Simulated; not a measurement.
## Generalised stacking fault on (112) of a Nb-Li solid solution (54 atoms): a reference run and its variants

The cell holds 54 atoms: 30 Nb and 24 Li. Cell: a = 8.820 Å, b = 4.801 Å, c = 25.291 Å, α = 90.0°, β = 83.9°, γ = 90.0°. It derives from Nb and Li. Bcc Nb lattice (a = 3.3949 Å, the value set for the mixture), cell with z along [112], 3 x 1 x 3 periods; the third cell vector is tilted by 0.917 of 1/2<111> (its sense, twinning or antitwinning, isn't checked) and lengthened by 0.2 Å, so the cell holds one fault; displaced by a Gaussian of 0.01 Å; 24 of 54 Nb sites given to Li at random (lattice constant by Vegard's rule between Nb and Li).

Geometry: as built.

Reference run: Kohn-Sham DFT, PBE, PAW (set soft_2), plane waves, cutoff 420 eV, k-mesh 2×4×1, methfessel-paxton smearing of 0.15 eV.

* r.m.s. force component: 0.4873 eV/Å
* pressure: -10.49 GPa
* spacing of highest filled and lowest empty level: 0.0072 eV
* SCF cycles: 9
* time: 1.8 min on 4 threads of Arm Neoverse V1, shared host

Q: Estimate how much each variant changes the results, and its time and memory.
- own harder PAW set (780 eV)
- functional BLYP
- support functions medium
- cutoff 300 eV
- Γ point alone
- cutoff 350 eV
- functional RPBE
- support functions low

Differences are against the plane-wave reference (Kohn-Sham DFT, PBE, PAW (set soft_2), plane waves), whose r.m.s. force component is 0.487 eV/Å. Energies are set beside the reference only for runs with its functional, potentials and electron count. The program adds a Pulay correction for the finite basis to its stress, so pressure follows the cutoff otherwise than in a code without one. Times are for 4 threads of Arm Neoverse V1, shared host. The reference's time includes the DOS, ELF and grids, which some other runs skip.

```
                        run  Δ force, r.m.s. (meV/Å)  share of r.m.s. force (%)  Δ energy (meV/atom)  Δ pressure (GPa)  cycles     time  host memory (GiB)
                  reference                        -                          -                    -                 -       9  1.8 min                4.5
own harder PAW set (780 eV)                    0.149                     0.0306                    -            -0.001      12    6 min                5.5
            functional BLYP                     79.1                       16.2                    -              2.47      10  1.7 min                4.5
   support functions medium                     1.03                      0.212               -0.563            0.0175      20  2.9 min                2.0
              cutoff 300 eV                     1.17                      0.240                 19.3           -0.0125       9     66 s                3.0
              Γ point alone                      630                        129                 -207             -2.11      11     12 s                1.2
              cutoff 350 eV                    0.302                     0.0621                 1.17            0.0034       9     77 s                3.6
            functional RPBE                     22.4                       4.59                    -              1.71       9  1.8 min                4.5
      support functions low                     1.09                      0.224               -0.561            0.0182      18  2.7 min                2.0
```

Among the changes of functional, dispersion, potentials or spin set against this reference, functional BLYP moves the forces most, by 79 meV/Å r.m.s. (16 %). Among numerical settings the force difference runs from 0.30 meV/Å (cutoff 350 eV) to 630 meV/Å (Γ point alone). At 54 atoms the fastest of the runs at a preset level, support functions low, takes roughly 1.5 times the time of plane waves (whose run also made extra analyses, so the like-for-like ratio is larger), in 18 SCF cycles against 9. Differences between support functions and plane waves include what basis error the plane-wave run still has. The cell is under 6 Å thick along one periodic direction, so every atom has periodic images of itself close by, which move with it and show among its neighbours and in g(r).

[Logs are printed without paths, hosts, clocks, repeated set-up lines and the standing remarks that a program may print on its own settings, such as how far it seeks lower states.]

[Hosts, paths, dates, database ids (printed as entryN), source tags and the programs' standing remarks are cut or masked in the printed files.]
